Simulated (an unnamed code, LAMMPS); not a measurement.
# Liquid acetonitrile at 298 K (114 atoms) in motion, part 4 of 4

How do the atoms of liquid acetonitrile at 298 K (114 atoms) move, and what local order do they keep?

unnamed code; Kohn-Sham DFT, PBE+D4, PAW (set soft_2), plane waves.

The cell: 38 C, 19 N and 57 H. The network of contacts between molecules at the start is that of the classical potential that made the cell. The density was typed from a rule of thumb and may lie off the real one at this temperature. The Brillouin zone is sampled at Γ only, in a cell whose shortest periodic width is 12 Å.

So far, density (g/cm³): step 5 (distances and neighbours late in the run) 0.782.

## Step 7: A run with a doubtful setting

A doubtful change is made on purpose, to see how the program answers.

Input file input.yaml:

```yaml
crystal:
  lattice:
    - [11.83169, 0.0, 0.0]
    - [0.0, 11.83169, 0.0]
    - [0.0, 0.0, 11.83169]
  atoms:
    - { symbol: C, position: [0.58114, 0.43881, 0.46577], spin: 2.0 }
    - { symbol: C, position: [0.67072, 0.35255, 0.46989] }
    - { symbol: "N", position: [0.7497, 0.29358, 0.47565] }
    - { symbol: H, position: [0.62218, 0.52222, 0.47008] }
    - { symbol: H, position: [0.52825, 0.43301, 0.5441] }
    - { symbol: H, position: [0.51974, 0.41927, 0.39999] }
    - { symbol: C, position: [0.48617, 0.60646, 0.90068] }
    - { symbol: C, position: [0.49713, 0.54371, 0.79764] }
    - { symbol: "N", position: [0.49438, 0.49686, 0.713] }
    - { symbol: H, position: [0.5699, 0.60716, 0.94887] }
    - { symbol: H, position: [0.41585, 0.57381, 0.94558] }
    - { symbol: H, position: [0.47386, 0.69453, 0.88043] }
    - { symbol: C, position: [0.56683, 0.2949, 0.07408] }
    - { symbol: C, position: [0.45039, 0.27293, 0.05624] }
    - { symbol: "N", position: [0.35376, 0.26536, 0.04907] }
    - { symbol: H, position: [0.59068, 0.24674, 0.15097] }
    - { symbol: H, position: [0.59625, 0.38101, 0.07231] }
    - { symbol: H, position: [0.6093, 0.24453, 0.0031] }
    - { symbol: C, position: [0.72069, 0.01094, 0.37062] }
    - { symbol: C, position: [0.59755, 0.01071, 0.35546] }
    - { symbol: "N", position: [0.5025, 0.0198, 0.34531] }
    - { symbol: H, position: [0.73777, 0.08571, 0.42036] }
    - { symbol: H, position: [0.75272, 0.02293, 0.27997] }
    - { symbol: H, position: [0.76112, 0.93476, 0.40779] }
    - { symbol: C, position: [0.98341, 0.45141, 0.47728] }
    - { symbol: C, position: [0.88274, 0.52694, 0.48174] }
    - { symbol: "N", position: [0.80564, 0.58726, 0.49313] }
    - { symbol: H, position: [0.01204, 0.42557, 0.39474] }
    - { symbol: H, position: [0.97764, 0.37822, 0.53285] }
    - { symbol: H, position: [0.04851, 0.50886, 0.51258] }
    - { symbol: C, position: [0.78271, 0.62416, 0.17191] }
    - { symbol: C, position: [0.8383, 0.51796, 0.16225] }
    - { symbol: "N", position: [0.89336, 0.43824, 0.14821] }
    - { symbol: H, position: [0.7865, 0.6553, 0.25851] }
    - { symbol: H, position: [0.69245, 0.62319, 0.14698] }
    - { symbol: H, position: [0.82368, 0.67851, 0.10695] }
    - { symbol: C, position: [0.21157, 0.63406, 0.20975] }
    - { symbol: C, position: [0.31684, 0.56928, 0.22697] }
    - { symbol: "N", position: [0.39757, 0.51109, 0.2304] }
    - { symbol: H, position: [0.22029, 0.70448, 0.14843] }
    - { symbol: H, position: [0.19091, 0.65911, 0.29758] }
    - { symbol: H, position: [0.14927, 0.57472, 0.16567] }
    - { symbol: C, position: [0.26298, 0.29603, 0.78745] }
    - { symbol: C, position: [0.2437, 0.40158, 0.85129] }
    - { symbol: "N", position: [0.21822, 0.48165, 0.90466] }
    - { symbol: H, position: [0.33347, 0.2523, 0.83137] }
    - { symbol: H, position: [0.28655, 0.31635, 0.6996] }
    - { symbol: H, position: [0.18949, 0.23713, 0.77561] }
    - { symbol: C, position: [0.0554, 0.22135, 0.07249] }
    - { symbol: C, position: [0.01928, 0.13079, 0.14796] }
    - { symbol: "N", position: [0.97701, 0.0782, 0.21664] }
    - { symbol: H, position: [0.0009, 0.23634, 0.9962] }
    - { symbol: H, position: [0.14331, 0.205, 0.04248] }
    - { symbol: H, position: [0.06515, 0.29826, 0.11914] }
    - { symbol: C, position: [0.42515, 0.72969, 0.46561] }
    - { symbol: C, position: [0.31138, 0.70094, 0.49319] }
    - { symbol: "N", position: [0.2206, 0.67994, 0.51956] }
    - { symbol: H, position: [0.4434, 0.69296, 0.38531] }
    - { symbol: H, position: [0.49416, 0.70099, 0.52037] }
    - { symbol: H, position: [0.4249, 0.82173, 0.45431] }
    - { symbol: C, position: [0.98656, 0.80796, 0.37046] }
    - { symbol: C, position: [0.96009, 0.83876, 0.48807] }
    - { symbol: "N", position: [0.93794, 0.85954, 0.58157] }
    - { symbol: H, position: [0.04046, 0.73516, 0.35626] }
    - { symbol: H, position: [0.01439, 0.88814, 0.32544] }
    - { symbol: H, position: [0.90614, 0.79091, 0.33002] }
    - { symbol: C, position: [0.14478, 0.73498, 0.77397] }
    - { symbol: C, position: [0.22484, 0.76679, 0.86393] }
    - { symbol: "N", position: [0.30318, 0.79466, 0.92045] }
    - { symbol: H, position: [0.08415, 0.81034, 0.763] }
    - { symbol: H, position: [0.08547, 0.66592, 0.79157] }
    - { symbol: H, position: [0.18776, 0.71247, 0.69804] }
    - { symbol: C, position: [0.84837, 0.95235, 0.94412] }
    - { symbol: C, position: [0.92598, 0.87027, 0.97859] }
    - { symbol: "N", position: [0.99918, 0.8111, 0.00711] }
    - { symbol: H, position: [0.85283, 0.0141, 0.01108] }
    - { symbol: H, position: [0.76222, 0.92198, 0.93348] }
    - { symbol: H, position: [0.86643, 0.99103, 0.86042] }
    [... 30 atom lines left out ...]
    - { symbol: C, position: [0.46085, 0.97239, 0.07338] }
    - { symbol: C, position: [0.57461, 0.92265, 0.08891] }
    - { symbol: "N", position: [0.65953, 0.88397, 0.12288] }
    - { symbol: H, position: [0.40111, 0.90519, 0.04696] }
    - { symbol: H, position: [0.45305, 0.03803, 0.00904] }
    - { symbol: H, position: [0.43541, 0.02112, 0.15296] }
kpoints:
  mp_grid: { grid: [1, 1, 1] }
hamiltonian:
  xc: pbe
  dispersion: d4
scf:
  occupations: { method: fixed }
  max_iter: 100
output:
  forces: true
```

Launch:

```console
> dft run input.yaml --threads 4 --pin off --max-ram 8192MiB --backend cpu --events-out ev --progress --plain --runs-dir out
```

Output:

```text
Error: inconsistent input (magnetization.spin_polarized): false but per-atom `spin:`, `per_species`, `initial_magnetization`, `magnetic_field`, or `spin_locking` is set
```

It took 0.02 s on 4 threads of Intel Xeon 6975P-C (Granite Rapids), shared host; peak memory 0.044 GiB.

The program refused the input before any cycle.

The program's message: “Error: inconsistent input (magnetization.spin_polarized): false but per-atom `spin:`, `per_species`, `initial_magnetization`, `magnetic_field`, or `spin_locking` is set”

The fault in the input: a moment without spin polarisation (crystal.atoms[0].spin = 2.0 and starting moments = "other"). The fix is to switch spin polarisation on, or take the moment out.

## Step 8: With hamiltonian.xc = "lda"

LDA has no gradient correction and tends to overbind. Changed here: hamiltonian.xc = "lda".

This step: Kohn-Sham DFT, LDA+D4, PAW (set soft_2), plane waves (unnamed code).

Input file input.yaml:

```yaml
crystal:
  lattice:
    - [11.83169, 0.0, 0.0]
    - [0.0, 11.83169, 0.0]
    - [0.0, 0.0, 11.83169]
  atoms:
    [... the 114 atom lines of step 6 ...]
kpoints:
  mp_grid: { grid: [1, 1, 1] }
hamiltonian:
  xc: lda
  dispersion: d4
scf:
  occupations: { method: fixed }
output:
  forces: true
  stress: true
  populations: true
  dos:
    method: { smearing: { sigma: 0.15 } }
    de: 0.1
    projected: { site_lists: { C: [C], H: [H], "N": ["N"] } }
  eigenvalues: true
```

Output:

```text
Warning: the engine holds no damping parameters fitted to this dispersion correction and functional, so the run takes those fitted to pbe (hamiltonian.dispersion, under Limitations)
[...]
Crystal: 114 atoms, lattice volume = 1656.305 Å³
Basis set: ecut = 420 eV, 32423 PW (Γ)
Bands: 266, of which v1, the nominal top of the filled ones, is band 152 counted from 1 (151 counted from 0)
Symmetry: 1 space group operations
[...]
k-points: 1
[...]
SCF iter   1: F=—  HF=-17214.849322 eV  |F-HF|=—  |Δ(HF+E_count)|=         —  Δρ=6.81e-3  dr2=6.11e-1  ethr=1.77e-3  ⟨swp⟩=5.0  Hψ=913  notcnv=0  defer=107
[...]
SCF iter  10: F=—  HF=-17214.634302 eV  |F-HF|=—  |Δ(HF+E_count)|=   4.70e-7  Δρ=3.04e-6  dr2=2.34e-7  ethr=9.39e-10  ⟨swp⟩=2.0  Hψ=299  notcnv=0  defer=112
SCF iter  11: F=-17214.634303 eV  HF=-17214.634303 eV  |F-HF|=2.10e-8  |Δ(HF+E_count)|=   4.02e-7  Δρ=1.67e-6  dr2=6.48e-8  ethr=3.29e-11  ⟨swp⟩=17.0  Hψ=2059  notcnv=0
SCF 1 converged in 11 iterations: F = -17214.634303 eV  dr2 = 6.48e-8
[...]
SCF converged after 11 iterations
Free energy (F): -17214.634303 eV
[...]
Internal energy: -17214.634303 eV  (E = F + TS)
E sigma→0 (E₀):  -17214.634303 eV
Fermi energy:    -3.804745 eV
[...]
Σ components = -17214.634303   (vs F -17214.634303, Δ=0.00e0)
--- Forces (eV/Å), atoms counted from 1 ---
  atom   1  C      0.39522454    -1.57180448     1.22258507
  atom   2  C      0.29218374     0.44959625     0.13405922
  atom   3  N     -1.17714408     0.57639777    -0.11257822
  atom   4  H     -0.07454370     0.09114207    -0.53023376
[...]
atom 114  H      0.31355402    -1.08563709    -0.57249679
  max |Σ_I F_I| component: 1.99e-4 eV/Å
--- Stress (GPa, compression-positive) ---
       -1.998489       0.670408      -0.424587
        0.670408      -1.773096      -0.461129
       -0.424587      -0.461129      -1.281378
  P = ⅓ Tr σ = -1.6843 GPa (-16.843 kbar)
--- Band table (eV) ---
[...]
--- Löwdin populations: 114 sites ---
  site symbol       q [e]
     0      C      4.5265
     1      C      3.7646
     2      N      5.2424
[...]
113      H      0.7600
  spilling = 0.014966 (of n_electrons = 304.000000)
```

Elapsed: 10 s, on 4 threads; peak memory 1.6 GiB; 36 s of CPU time.

Notices of the run: dispersion damping borrowed.

Geometry and reference: those of the single point at the last frame.

Forces differ from those of the single point at the last frame by 247 meV/Å r.m.s., 29 % of their size; the pressure by -1.7 GPa and the gap by -0.16 eV.

## Step 9: What came out

* mean temperature, second half: 306.7 K
* temperature swing, second half: 16.16 K
* free energy per atom: -155.5876 eV/atom
* pressure: 0.0575 GPa
* r.m.s. force component: 0.8475 eV/Å
* gap (highest filled to lowest empty level): 5.984 eV
* wall time of the 4 DFT runs: 28 min

In words: Over the second half of 200 fs the temperature averages 307 K with swings of 16 K r.m.s. The run spans 0.20 ps, too short for its means to be equilibrium values. By these cutoffs 50 % of C atoms have 2 and as many 4, all H atoms have 1 and all N atoms have 1 bonded neighbour. Between filled and empty levels lie 5.98 eV (at Γ alone); a semilocal functional tends to put such gaps too low. In a disordered cell it changes from sample to sample and from frame to frame.

**Limits.** The network of contacts between molecules at the start is that of the classical potential that made the cell; DFT moved the atoms only locally, and no bond changed. The pressure of a single frame lacks the kinetic term, about 0.29 GPa here.

[Logs are printed without paths, hosts, clocks, repeated set-up lines and the standing remarks that a program may print on its own settings, such as how far it seeks lower states.]

[Hosts, paths, dates, database ids (printed as entryN), source tags and the programs' standing remarks are cut or masked in the printed files.]
